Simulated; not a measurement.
# AgB (built on the sites of a database entry of InAg), mode at q = (-0.5, -0.5, -0.5) of 141.7i cm⁻¹, pattern of space group no. 139: energy from the parent against largest atomic shift, fitted and tested on a withheld row

System: AgB (built on the sites of a database entry of InAg), mode at q = (-0.5, -0.5, -0.5) of 141.7i cm⁻¹, pattern of space group no. 139, 2 B and 2 Ag in the cell. Cell as run: a = 4.046, b = 4.046, c = 4.046 Å, angles 90.0, 60.0, 60.0°, 4 atoms. From the study “What AgB (built on the sites of a database entry of InAg) distorts into”.

Method: DFT PBEsol, scalar-relativistic, plane waves, PAW. Settings shared by all rows: cutoff 420 eV, Methfessel-Paxton occupations, smearing width 0.2 eV. Each path keeps the symmetry of its pattern, so a lower phase may lie along a pattern not tried. The starting cell was built on a prototype and not taken from a measurement, so the phase need not exist.

Results; the value marked ? is withheld:

```csv
largest atomic shift (Å),energy from the parent (meV/atom)
0,0.00
0.04,-0.47
0.08,-1.64
0.14,-4.55
0.22,?
0.32,-28.55
0.45,-69.82
0.6,-76.76
```

Fit the rows given and predict the energy from the parent at largest atomic shift = 0.22 Å.

**Law.** Measured from the parent, where it is zero, the energy is expanded in even powers of the amplitude, as for a mode whose two signs are alike. In symbols, E = c2 u² + c4 u⁴ + c6 u⁶, with energy from the parent in meV/atom.

**Fit.** Least squares on 6 rows gives c2 = -117.14, c4 = -2208.82 and c6 = 5393.44.

```csv
largest atomic shift (Å),computed,fit,computed − fit
0.04,-0.47,-0.193,-0.277
0.08,-1.64,-0.839,-0.801
0.14,-4.55,-3.104,-1.446
0.32,-28.55,-29.365,0.815
0.45,-69.82,-69.510,-0.310
0.6,-76.76,-76.797,0.037
```

The quadratic term is negative, so the parent is unstable along this mode; the fit's minimum lies at u = 0.545 Å, 88.3 meV/atom down.

**Prediction.** At largest atomic shift = 0.22 Å the law predicts -10.232 meV/atom. The computed value is -11.12 meV/atom, 0.888 below the prediction. The row lies between fitted rows, so this is an interpolation. The miss is about equal to the rms residual of the fit, 0.772.

Measured cost of this study's runs, whether or not they are used above (PBEsol, AgB, cutoff 420 eV), all on 4 threads of Arm Neoverse N1, shared host:

| run | atoms | k-mesh | q-mesh | runs | wall time |
| --- | --- | --- | --- | --- | --- |
| SCF | 2 | 6×6×6 | – | 1 | 0.63 s |
| cell relaxation | 2 | 6×6×6 | – | 1 | 2.9 s |
| cell relaxation | 2 | 14×14×14 | – | 1 | 5.2 s |
| cell relaxation | 2 | 16×16×16 | – | 1 | 5.8 s |
| DFPT phonons | 2 | 16×16×16 | – | 1 | 16 s |
| DFPT phonons | 2 | 16×16×16 | 4×4×4 | 3 | 8.5 to 8.8 min each |
| SCF | 2 | 16×16×16 | – | 2 | 1.4 s each |
| SCF | 4 | 14×14×14 | – | 8 | 2.8 to 8.6 s each |

[Logs are printed without paths, hosts, clocks, repeated set-up lines and the standing remarks that a program may print on its own settings, such as how far it seeks lower states.]

[Hosts, paths, dates, database ids (printed as entryN), source tags and the programs' standing remarks are cut or masked in the printed files.]
